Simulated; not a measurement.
# Screened interactions in CaOsO3 (cubic perovskite) (Pm-3m)

Aim: U, U′ and J for the Os t2g shell of CaOsO3 (cubic perovskite) (Pm-3m).

Main program and level: unnamed code; non-magnetic LDA, then constrained RPA, plane waves, PAW.

The structure was built from a prototype and need not be the compound's stable phase.

## (1) The structure

Symmetry: Pm-3m, No. 221, cubic system. Conventional cell: a = 3.854 Å, b = 3.854 Å, c = 3.854 Å, α = 90.00°, β = 90.00°, γ = 90.00°. Nearest to Ca lie 12 O at 2.73 Å. Os has 6 O at 1.93 Å nearest. Nearest to O lie 2 Os at 1.93 Å and 4 Ca at 2.73 Å. Farther neighbours and most contacts between anions are not listed.

The structure was relaxed with LDA. The structure type comes from a generator and need not be one that this composition takes. The structure was generated from a model, not taken from a measurement. The runs that relaxed it are not among those shown. The program's search for lower electronic states was switched off, so nothing shows that the state found is the lowest. Spin-orbit coupling is left out unless a step names it. The default PAW set here is soft_2. Its files were made with PBE.

## (2) LDA bands and orbital weights

This step: DFT, LDA, plane waves, PAW.

Contents of input.yaml:

```yaml
crystal:
  lattice:
    - [0.0, -3.85406673, 0.0]
    - [0.0, 0.0, 3.85406673]
    - [-3.85406673, 0.0, 0.0]
  atoms:
    - { symbol: Ca, position: [0.0, 0.0, 0.0] }
    - { symbol: Os, position: [0.5, 0.5, 0.5] }
    - { symbol: O, position: [0.5, 0.5, 0.0] }
    - { symbol: O, position: [0.5, 0.0, 0.5] }
    - { symbol: O, position: [0.0, 0.5, 0.5] }
kpoints:
  mp_grid: { grid: [6, 6, 6] }
  band_path:
    path:
      - [[0.0, 0.0, 0.0], [0.0, 0.5, 0.0], [0.5, 0.5, 0.0], [0.0, 0.0, 0.0], [0.5, 0.5, 0.5], [0.0, 0.5, 0.0]]
      - [[0.5, 0.5, 0.5], [0.5, 0.5, 0.0]]
    npoints: 10
hamiltonian:
  xc: lda
scf:
  occupations: { method: gaussian, width: 0.08 }
  n_extra_bands: 19
  max_iter: 150
  lower_state_search: "off"
output:
  eigenvalues: true
  forces: true
  stress: true
  fatbands: true
  write_density: true
  write_potential: true
  elf: true
  volumetric_format: npy
```

On the command line:

```
dft run input.yaml --threads 4 --pin off --max-ram 9216MiB --backend cpu --events-out ev --progress --plain --runs-dir out
```

Numbers of over 12 decimals in the logs are rounded to 6 here.

The log of the run:

```text
scf.n_extra_bands = 19 over 22 filled bands (N_el = 44.0): the run solves 41 bands
Engine: dft, x86_64-unknown-linux-gnu
Pseudopotentials: kind: paw
Pseudopotential: Ca, paw, valence charge 10, recommended cutoff 420 eV (normal), Ca.paw
Pseudopotential: Os, paw, valence charge 16, recommended cutoff 420 eV (normal), Os.paw
Pseudopotential: O, paw, valence charge 6, recommended cutoff 420 eV (normal), O.paw
Functional definition: SPW92
  exchange = slater_x
  correlation = pw_c
Crystal: 5 atoms, lattice volume = 57.248 Å³
Basis set: ecut = 420 eV, 1141 PW (Γ)
Bands: 41, of which v1, the nominal top of the filled ones, is band 22 counted from 1 (21 counted from 0)
Symmetry: 48 space group operations
Space group: Pm-3m (ITA 221), of the structure as read, at distance tolerance 3.9e-5 Å
k-points: 20 of 216
Non-local potential: Ca, projectors of the file, l = 0: 3, l = 1: 2, l = 2: 2
Non-local potential: Os, projectors of the file, l = 0: 3, l = 1: 2, l = 2: 2, l = 3: 1
Non-local potential: O, projectors of the file, l = 0: 2, l = 1: 2, l = 2: 1
PAW form: soft (Blöchl's): semilocal exchange-correlation on the pseudo side does not see the compensation charge
PAW frozen core: Ca, regenerated for the run's functional, and the local potential with it (the file was generated under x = pbe(κ = 0.804, μ = 0.219515), c = pbe(β = 0.066725))
PAW frozen core: Os, regenerated for the run's functional, and the local potential with it (the file was generated under x = pbe(κ = 0.804, μ = 0.219515), c = pbe(β = 0.066725))
PAW frozen core: O, regenerated for the run's functional, and the local potential with it (the file was generated under x = pbe(κ = 0.804, μ = 0.219515), c = pbe(β = 0.066725))
PAW one-centre angular grid: Ca, 110 points (default); XC on 64 Gauss nodes
PAW one-centre angular grid: Os, 590 points (default); XC on 64 Gauss nodes
PAW one-centre angular grid: O, 110 points (default); XC on 64 Gauss nodes
Initial density: superposition of atomic densities (neutral atoms: chi_scale 0, normalization atom), corrected by the library's trained network
Initial wavefunctions: pseudopotential atomic-orbital guess
Functional: x = slater, c = lda
SCF iter   1: F=—  HF=-14557.905137 eV  |F-HF|=—  |Δ(HF+E_count)|=         —  Δρ=1.81e-2  dr2=1.59e-1  ethr=1.77e-3  ⟨swp⟩=6.7  Hψ=3874  notcnv=0  defer=138
preconditioner: auto → Kerker (q_TF=auto, 2.611 Å⁻¹)  [metal: Δε(μ)=0.066 eV  Ē_g=19.815 eV  σ=0.080 eV  W_gap=0.39  n_scr=18 (ndim 8)  ℏωp=28.6 eV  f_vac=0.001  D(μ)=4.96/eV (n_scr^D=56)]
SCF iter   2: F=—  HF=-14557.875391 eV  |F-HF|=—  |Δ(HF+E_count)|=   2.97e-2  Δρ=9.41e-3  dr2=4.89e-2  ethr=3.62e-4  ⟨swp⟩=1.4  Hψ=1005  notcnv=0  defer=197
SCF iter   3: F=—  HF=-14557.863481 eV  |F-HF|=—  |Δ(HF+E_count)|=   1.19e-2  Δρ=1.46e-3  dr2=8.28e-4  ethr=1.11e-4  ⟨swp⟩=2.0  Hψ=920  notcnv=0  defer=197
SCF iter   4: F=—  HF=-14557.863324 eV  |F-HF|=—  |Δ(HF+E_count)|=   1.57e-4  Δρ=4.94e-4  dr2=2.28e-4  ethr=1.88e-6  ⟨swp⟩=2.2  Hψ=947  notcnv=0  defer=197
SCF iter   5: F=—  HF=-14557.863270 eV  |F-HF|=—  |Δ(HF+E_count)|=   5.46e-5  Δρ=1.36e-4  dr2=2.96e-5  ethr=5.19e-7  ⟨swp⟩=2.3  Hψ=771  notcnv=0  defer=197
SCF iter   6: F=—  HF=-14557.863257 eV  |F-HF|=—  |Δ(HF+E_count)|=   1.34e-5  Δρ=3.44e-5  dr2=6.82e-7  ethr=6.74e-8  ⟨swp⟩=2.2  Hψ=785  notcnv=0  defer=197
SCF iter   7: F=-14557.863256 eV  HF=-14557.863256 eV  |F-HF|=3.03e-8  |Δ(HF+E_count)|=   1.24e-7  Δρ=8.52e-6  dr2=4.30e-8  ethr=2.27e-10  ⟨swp⟩=15.3  Hψ=5827  notcnv=0
SCF 1 converged in 7 iterations: F = -14557.863256 eV  dr2 = 4.30e-8
  greatest PAW one-centre occupation: 1.000 electrons in one spin orbital (limit 2), on the Os atom at site 1 (counted from 0), in its partial waves of l = 0
NSCF: frozen V_eff on 62 k-points
SCF converged after 7 iterations
Free energy (F): -14557.863256 eV
Harris-Foulkes:  -14557.863256 eV  (|F-HF|=3.03e-8)
Internal energy: -14557.844372 eV  (E = F + TS)
E sigma→0 (E₀):  -14557.853814 eV
Entropy (-TS):   -0.018884 eV (-3.777 meV/atom)
Fermi energy:    14.131539 eV
--- Per-component energies (eV) ---
  E_band       = -302.074216
  E_kinetic    = 1367.390280
  E_local      = -2946.851934  (includes V_loc(G=0)·N_el)
  E_nonlocal   = 223.106505
  E_hartree    = 1090.343698
  E_xc         = -617.720208
  E_vxc        = -733.512143  (∫ρ·V_xc dr)
  E_paw        = -10006.246744  (= ΣΔE_a)
  E_vpaw       = -392.906936  (= ΣTr[D̂ρ^β])
  E_aug_tail   = 0.007617  (compensation charges beyond the density's cutoff)
  E_ewald      = -3668.810249
  E_core_change = 0.936664  (= ΣΔE_core)
  E_smearing   = -0.018884  (= −TS)
  E_closure    = 0.000000  (closes the sum)
  Σ components = -14557.863256   (vs F -14557.863256, Δ=0.00e0)
--- Forces (eV/Å), atoms counted from 1 ---
  atom   1  Ca     0.00000000     0.00000000     0.00000000
  atom   2  Os    -0.00000000     0.00000000     0.00000000
  atom   3  O     -0.00000000     0.00000000    -0.00000000
  atom   4  O     -0.00000000    -0.00000000     0.00000000
  atom   5  O     -0.00000000     0.00000000     0.00000000
  max |Σ_I F_I| component: 8.54e-29 eV/Å
--- Stress (GPa, compression-positive) ---
        0.045978       0.000000       0.000000
        0.000000       0.045978       0.000000
        0.000000       0.000000       0.045978
  P = ⅓ Tr σ = 0.0460 GPa (0.460 kbar)
--- Band table (eV; the first three rows and the last of 20) ---
  k-point 0: bands = [... 18 lower, 9.9946, 9.9946, 10.7407, 10.7407, 10.7407, 14.8634, 14.8634, 15.8674, ... 15 higher]
  k-point 1: bands = [... 18 lower, 9.8508, 9.8508, 10.7779, 11.9723, 11.9723, 14.8826, 15.9240, 16.2355, ... 15 higher]
  k-point 2: bands = [... 18 lower, 9.7691, 9.7691, 10.8548, 13.4735, 13.4735, 14.9033, 16.8272, 16.9533, ... 15 higher]
  k-point 19: bands = [... 18 lower, 10.8640, 10.8640, 15.1582, 15.1582, 15.1582, 16.8639, 16.8639, 16.8639, ... 15 higher]
```

The job ended after 1.4 s (4 threads of Intel Xeon Platinum 8559C (Emerald Rapids), shared host; peak memory 0.45 GiB).

This step gave:

```yaml
pressure: 0.04598 GPa
```

Electronic bands along the path, in eV, zero at the Fermi level:

| point | band 18 | band 19 | band 20 | band 21 | band 22 | band 23 | band 24 | band 25 |
| --- | --- | --- | --- | --- | --- | --- | --- | --- |
| Γ | -4.14 | -4.14 | -4.14 | -3.39 | -3.39 | -3.39 | 0.73 | 0.73 |
| halfway | -4.95 | -4.32 | -4.32 | -3.32 | -1.36 | -1.36 | 0.76 | 2.29 |
| X | -5.31 | -4.40 | -4.40 | -3.24 | 0.02 | 0.02 | 0.78 | 3.15 |
| halfway | -5.38 | -5.15 | -4.04 | -1.35 | 0.01 | 0.13 | 1.82 | 3.52 |
| M | -5.30 | -5.30 | -3.36 | 0.00 | 0.00 | 0.66 | 2.04 | 3.38 |
| halfway | -5.22 | -5.09 | -4.13 | -1.50 | -1.22 | -0.87 | 1.66 | 2.92 |
| Γ | -4.14 | -4.14 | -4.14 | -3.39 | -3.39 | -3.39 | 0.73 | 0.73 |
| halfway | -4.41 | -4.41 | -3.94 | -0.90 | -0.68 | -0.68 | 3.23 | 3.26 |
| R | -3.27 | -3.27 | -3.27 | 1.03 | 1.03 | 1.03 | 2.73 | 2.73 |
| halfway | -4.33 | -4.26 | -3.86 | -0.64 | 0.21 | 0.30 | 3.44 | 3.55 |
| X | -5.31 | -4.40 | -4.40 | -3.24 | 0.02 | 0.02 | 0.78 | 3.15 |
| jump to R | -3.27 | -3.27 | -3.27 | 1.03 | 1.03 | 1.03 | 2.73 | 2.73 |
| halfway | -4.05 | -4.05 | -3.31 | 0.38 | 0.38 | 0.84 | 2.97 | 3.53 |
| M | -5.30 | -5.30 | -3.36 | 0.00 | 0.00 | 0.66 | 2.04 | 3.38 |

Of the projections kept (Os 5d, O 2p), the largest for each band there; the rest of the weight can lie on other orbitals:

| point | band 18 | band 19 | band 20 | band 21 | band 22 | band 23 | band 24 | band 25 |
| --- | --- | --- | --- | --- | --- | --- | --- | --- |
| Γ | O 2p 0.98 | O 2p 0.98 | O 2p 0.98 | Os 5d 0.98 | Os 5d 0.98 | Os 5d 0.98 | Os 5d 0.70 | Os 5d 0.70 |
| X | O 2p 0.93 | O 2p 0.97 | O 2p 0.97 | Os 5d 1.00 | Os 5d 0.58 | Os 5d 0.58 | Os 5d 0.77 | O 2p 0.06 |
| M | O 2p 0.96 | O 2p 0.96 | O 2p 0.98 | Os 5d 0.60 | Os 5d 0.60 | Os 5d 0.59 | Os 5d 0.63 | O 2p 0.05 |
| Γ | O 2p 0.98 | O 2p 0.98 | O 2p 0.98 | Os 5d 0.98 | Os 5d 0.98 | Os 5d 0.98 | Os 5d 0.70 | Os 5d 0.70 |
| R | O 2p 1.00 | O 2p 1.00 | O 2p 1.00 | Os 5d 0.60 | Os 5d 0.60 | Os 5d 0.60 | - | - |
| X | O 2p 0.93 | O 2p 0.97 | O 2p 0.97 | Os 5d 1.00 | Os 5d 0.58 | Os 5d 0.58 | Os 5d 0.77 | O 2p 0.06 |

ELF in the ac plane at fractional y = 0.500, with atoms of Os and O within 0.2 Å of it. It is the smooth field of the valence electrons, not physical close to the nuclei.

Values, 14 rows by 14 columns, each cell a mean:
```
0.03 0.04 0.12 0.39 0.70 0.80 0.65 0.51 0.70 0.79 0.63 0.30 0.07 0.03
0.09 0.07 0.08 0.22 0.50 0.73 0.77 0.76 0.77 0.67 0.42 0.16 0.06 0.07
0.37 0.26 0.12 0.12 0.23 0.37 0.46 0.49 0.44 0.33 0.19 0.11 0.16 0.30
0.70 0.59 0.32 0.17 0.19 0.25 0.24 0.22 0.25 0.23 0.17 0.19 0.42 0.63
0.81 0.78 0.57 0.26 0.28 0.52 0.54 0.50 0.55 0.45 0.23 0.33 0.67 0.79
0.62 0.73 0.71 0.32 0.32 0.64 0.64 0.55 0.67 0.55 0.25 0.44 0.77 0.70
0.30 0.59 0.74 0.35 0.28 0.57 0.49 0.33 0.55 0.50 0.22 0.49 0.76 0.51
0.53 0.69 0.72 0.33 0.31 0.63 0.60 0.49 0.64 0.54 0.24 0.46 0.77 0.65
0.79 0.79 0.63 0.28 0.31 0.60 0.63 0.57 0.64 0.52 0.25 0.37 0.73 0.80
0.76 0.67 0.40 0.19 0.21 0.31 0.31 0.28 0.32 0.28 0.19 0.23 0.50 0.70
0.48 0.35 0.17 0.12 0.19 0.28 0.33 0.35 0.32 0.26 0.17 0.12 0.22 0.39
0.15 0.11 0.08 0.17 0.40 0.63 0.72 0.74 0.71 0.57 0.32 0.12 0.08 0.12
0.04 0.04 0.11 0.35 0.67 0.79 0.69 0.59 0.73 0.78 0.59 0.26 0.07 0.04
0.02 0.04 0.15 0.48 0.76 0.79 0.53 0.30 0.62 0.81 0.70 0.37 0.09 0.03
```
Columns run along a (3.9 Å), rows up along c (3.9 Å). Atoms in or near the plane, at fractional coordinates: Os at (0.50, 0.50), O at (0.50, 0.00), O at (0.00, 0.50).

Electrostatic potential energy in the ac plane at fractional y = 0.500, with atoms of Os and O within 0.2 Å of it. With pseudopotentials it is smooth inside the atoms' cores, unlike the true potential.

Values in eV, 14 rows by 14 columns, each cell a mean:
```
 15  16  16  16  12 -13 -30 -38 -27  -4  14  16  16  15
 16  16  16  16  14   2 -15 -21 -12   7  15  16  16  16
 16  16  16  15  13   8   2  -1   4  10  13  15  16  16
 13  14  14  13   8  -2 -11 -15  -9   1  10  13  15  14
 -9  -1  10   9  -3 -21 -32 -36 -30 -15   1  10   7  -4
-33 -25  -5   2 -15 -35 -44 -47 -43 -30  -9   4 -12 -27
-45 -34 -13  -2 -21 -41 -47 -47 -47 -36 -15  -1 -21 -38
-37 -28  -8   1 -18 -38 -45 -47 -44 -32 -11   2 -15 -30
-18 -10   6   7  -7 -26 -38 -41 -35 -21  -2   8   2 -13
 10  12  14  12   5  -7 -18 -21 -15  -3   8  13  14  12
 16  16  16  14  12   7   1  -2   2   9  13  15  16  16
 16  16  16  16  14   6  -8 -13  -5  10  14  16  16  16
 16  16  16  16  12 -10 -28 -34 -25  -1  14  16  16  16
 15  16  16  16  10 -18 -37 -45 -33  -9  13  16  16  15
```
Columns run along a (3.9 Å; values clipped at the 3rd and 97th percentile), rows up along c (3.9 Å). Atoms in or near the plane, at fractional coordinates: Os at (0.50, 0.50), O at (0.50, 0.00), O at (0.00, 0.50).

## (3) Constrained RPA: Os t2g, bands v2 to c1, 4×4×4 mesh, medium accuracy

Constrained RPA screens the interaction with every transition except those inside the target bands, which a later many-body model would treat itself.

This step: constrained RPA on LDA, plane waves, PAW.

input.yaml, the sections that differ from step 2:

```yaml
kpoints:
  mp_grid: { grid: [6, 6, 6] }
output:
  crpa:
    kmesh: [4, 4, 4]
    target_bands: [v2, c1]
    projections: [{ species: Os, l: d, shell: 5, orbitals: [dxz, dyz, dxy] }]
  local_orbitals:
    kmesh: [8, 8, 8]
    orbitals: [{ species: Os, l: d, shell: 5, orbitals: [dxz, dyz, dxy] }]
    window: { bands: [v2, c1] }
    seedname: lo
# crystal, hamiltonian, scf: as in step 2
```

The log of the run:

```text
[...]
Crystal: 5 atoms, lattice volume = 57.248 Å³
Basis set: ecut = 420 eV, 1141 PW (Γ)
Bands: 41, of which v1, the nominal top of the filled ones, is band 22 counted from 1 (21 counted from 0)
Symmetry: 48 space group operations
[...]
k-points: 20 of 216
[...]
SCF iter   1: F=—  HF=-14557.905136 eV  |F-HF|=—  |Δ(HF+E_count)|=         —  Δρ=1.81e-2  dr2=1.59e-1  ethr=1.77e-3  ⟨swp⟩=6.7  Hψ=3874  notcnv=0  defer=138
[...]
SCF iter   7: F=-14557.863256 eV  HF=-14557.863256 eV  |F-HF|=3.00e-8  |Δ(HF+E_count)|=   1.24e-7  Δρ=8.45e-6  dr2=4.27e-8  ethr=2.27e-10  ⟨swp⟩=10.2  Hψ=3773  notcnv=0
SCF 1 converged in 7 iterations: F = -14557.863256 eV  dr2 = 4.27e-8
[...]
NSCF: frozen V_eff on 38 k-points
[...]
cRPA screening: q 1/64
cRPA screening: q 2/64
cRPA screening: q 8/64 (q-point 3)
cRPA screening: q 11/64 (q-point 6)
cRPA screening: q 23/64 (q-point 7)
cRPA screening: q 35/64 (q-point 11)
cRPA screening: q 38/64 (q-point 22)
cRPA screening: q 46/64 (q-point 23)
cRPA screening: q 58/64 (q-point 27)
cRPA screening: q 64/64 (q-point 43)
SCF converged after 7 iterations
Free energy (F): -14557.863256 eV
[...]
Internal energy: -14557.844372 eV  (E = F + TS)
E sigma→0 (E₀):  -14557.853814 eV
Entropy (-TS):   -0.018884 eV (-3.777 meV/atom)
Fermi energy:    14.131539 eV
[...]
--- Band table (eV; the first three rows and the last of 20) ---
  k-point 0: bands = [... 18 lower, 9.9946, 9.9946, 10.7407, 10.7407, 10.7407, 14.8634, 14.8634, 15.8674, ... 15 higher]
  k-point 1: bands = [... 18 lower, 9.8508, 9.8508, 10.7779, 11.9723, 11.9723, 14.8826, 15.9240, 16.2355, ... 15 higher]
  k-point 2: bands = [... 18 lower, 9.7691, 9.7691, 10.8548, 13.4735, 13.4735, 14.9033, 16.8272, 16.9533, ... 15 higher]
  k-point 19: bands = [... 18 lower, 10.8640, 10.8640, 15.1582, 15.1582, 15.1582, 16.8639, 16.8639, 16.8639, ... 15 higher]
--- cRPA (band scheme, projected local orbitals): target bands 21..23 (1-based), 3 Wannier function(s), 4×4×4 mesh, 46 bands' worth read of 51 solved, ecut_chi 136.0 eV, v(q+G=0) probe_charge, pair densities all_electron ---
  bands read: the sum over 46 bands ends inside a degenerate multiplet in 22 slots, whose members it reads at an even weight; the widest, k=0: bands 45 to 47 (counted from 1) at 2/3 each
  χ-basis size per q: N_G = 196..216
  window electrons = 4.0000, filled by tetrahedron_uncorrected; constrained ε̄⁻¹(q = 0, 0) head = 0.165132; min gauge Gram eig = 0.5822
  Kanamori averages over each shell's own Wannier functions (sites counted from 0, functions from 1):
    Site 1, 5D, 3 of 5 d orbitals (Wannier functions 1, 2, 3; wannier90's mr 2, 3, 5):
      screened: U = 2.6705 eV, U' = 2.1014 eV, J = 0.2501 eV
      screened, to within: U = 3.3e-3 eV, U' = 3.3e-3 eV, J = 4.3e-4 eV
      bare: V = 10.8658 eV, V' = 9.9769 eV, J = 0.3538 eV
  Hermiticity witness max|P − P†| over intra, direct and exchange elements: 4.44e-15 eV (screened), 7.68e-20 eV (bare)
  Reality witness max|Im| over intra, direct and exchange elements: 5.17e-20 eV (screened), 2.83e-19 eV (bare)
```

Wall time 13 s (4 threads); peak memory 0.59 GiB.

This step gave:

```
U                                                 : 2.670 eV
U prime (inter-orbital)                           : 2.101 eV
J                                                 : 0.2501 eV
bare V                                            : 10.87 eV
bare J                                            : 0.3538 eV
stated bound on U                                 : 0.003220 eV
U over bare V                                     : 0.2458
electrons in the window                           : 4.000
head of the constrained inverse dielectric matrix : 0.1651
least eigenvalue of the projection's overlap      : 0.5822
target functions                                  : 3
bands in the sums                                 : 46
r.m.s. miss of the model bands                    : 0.009946 eV
width of the target bands                         : 4.417 eV
weight of the projected orbitals in the window    : 0.6610
```

On the Os t2g shell, screening brings the on-site interaction from 10.9 eV down to U = 2.67 eV.

Kanamori averages over each shell's functions. Crpa shells, by row:

| site | element | shell | orbitals | U (eV) | U' (eV) | J (eV) | bare V (eV) | bare V' (eV) | bare J (eV) | bound on U (eV) |
| --- | --- | --- | --- | --- | --- | --- | --- | --- | --- | --- |
| 2 | Os | 5D | 3 | 2.67 | 2.101 | 0.2501 | 10.87 | 9.977 | 0.3538 | 0.00322 |

Density-density elements U_iijj, eV. U matrix, by row:

| orbital | Os2 dxz | Os2 dyz | Os2 dxy |
| --- | --- | --- | --- |
| Os2 dxz | 2.67 | 2.101 | 2.101 |
| Os2 dyz | 2.101 | 2.67 | 2.101 |
| Os2 dxy | 2.101 | 2.101 | 2.67 |

Exchange elements U_ijji, eV. J matrix, by row:

| orbital | Os2 dxz | Os2 dyz | Os2 dxy |
| --- | --- | --- | --- |
| Os2 dxz | - | 0.25 | 0.25 |
| Os2 dyz | 0.25 | - | 0.25 |
| Os2 dxy | 0.25 | 0.25 | - |

Projected local orbitals of the target window. Electronic bands along the path, in eV, zero at the Fermi level; # counts the bands kept:

| point | #1 | #2 | #3 |
| --- | --- | --- | --- |
| Γ | -3.39 | -3.39 | -3.39 |
| halfway | -3.32 | -1.36 | -1.36 |
| X | -3.24 | 0.02 | 0.02 |
| halfway | -1.35 | 0.01 | 0.13 |
| M | 0.00 | 0.00 | 0.66 |
| halfway | -1.50 | -1.22 | -0.87 |
| Γ | -3.39 | -3.39 | -3.39 |
| halfway | -0.90 | -0.68 | -0.68 |
| R | 1.03 | 1.03 | 1.03 |
| halfway | -0.64 | 0.21 | 0.30 |
| X | -3.24 | 0.02 | 0.02 |
| jump to R | 1.03 | 1.03 | 1.03 |
| halfway | 0.38 | 0.38 | 0.84 |
| M | 0.00 | 0.00 | 0.66 |

The same for Kohn-Sham, solved directly:

| point | #1 | #2 | #3 |
| --- | --- | --- | --- |
| Γ | -3.39 | -3.39 | -3.39 |
| X | -3.24 | 0.02 | 0.02 |
| M | 0.00 | 0.00 | 0.66 |
| Γ | -3.39 | -3.39 | -3.39 |
| R | 1.03 | 1.03 | 1.03 |
| X | -3.24 | 0.02 | 0.02 |
| R | 1.03 | 1.03 | 1.03 |
| M | 0.00 | 0.00 | 0.66 |

The first set of electronic bands as a text plot (rows in eV):

```
    0.9 |                                    *****        ***
    0.8 |              *                    *    **        * ****
    0.6 |             * *                   *     **        *
    0.4 |            *   *                 *      ***        *
    0.2 |           *                      *        **        *
    0.0 |      ********** *                          *****     **
   -0.2 |             *  *               **        *
   -0.4 |                * **            **
   -0.5 |     *      *    *
   -0.7 |                 *             *           *
   -0.9 |    *      *      ***          *
   -1.1 |                  **
   -1.3 |   *                *         *             *
   -1.5 |                    **        *
   -1.6 |                     *
   -1.8 |          *                 **               *
   -2.0 |                     **     **
   -2.2 |         *            *
   -2.4 |  *                   *    *                  *
   -2.6 |                       *   *
   -2.7 | *                     *
   -2.9 |                       *                       *
   -3.1 |        *               * *
   -3.3 |********                **                      *
         Γ      X      M          Γ            R        X|R     M
```

Onsite levels, by row:

| orbital | level less Fermi level (eV) |
| --- | --- |
| Os2 dxz | -0.6123 |
| Os2 dyz | -0.6123 |
| Os2 dxy | -0.6123 |

Largest distinct elements between sites. Hoppings, by row:

| from | to | cell | distance (Å) | t (eV) |
| --- | --- | --- | --- | --- |
| Os2 dxz | Os2 dxz | 0 0 -1 | 3.854 | -0.4502 |
| Os2 dxz | Os2 dxz | 0 1 -1 | 5.45 | -0.1448 |
| Os2 dxz | Os2 dxz | -1 0 0 | 3.854 | -0.0376 |
| Os2 dyz | Os2 dyz | 2 -1 0 | 8.618 | -0.0234 |
| Os2 dxz | Os2 dxy | 1 -1 0 | 5.45 | 0.0215 |
| Os2 dxy | Os2 dxy | -2 0 0 | 7.708 | 0.0212 |
| Os2 dyz | Os2 dyz | -2 2 0 | 10.9 | -0.0163 |
| Os2 dyz | Os2 dyz | 0 1 1 | 5.45 | 0.0103 |
| Os2 dxz | Os2 dxz | -1 -1 -1 | 6.675 | -0.0076 |
| Os2 dyz | Os2 dxy | -1 1 1 | 6.675 | -0.0068 |
| Os2 dxy | Os2 dxy | 2 0 -3 | 13.9 | -0.0058 |
| Os2 dxy | Os2 dxy | 3 0 0 | 11.56 | -0.0048 |

(Part 1 of 2 ends here.)

[Paths, hosts, dates, memory and timing lines, banners, echoed tables and standing remarks are left out of the program output.]

[Logs are printed without paths, hosts, clocks, repeated set-up lines and the standing remarks that a program may print on its own settings, such as how far it seeks lower states.]

[Runs of the session that timed out or met a known fault of the program may be left out.]

[Hosts, paths, dates, database ids (printed as entryN), source tags and the programs' standing remarks are cut or masked in the printed files.]
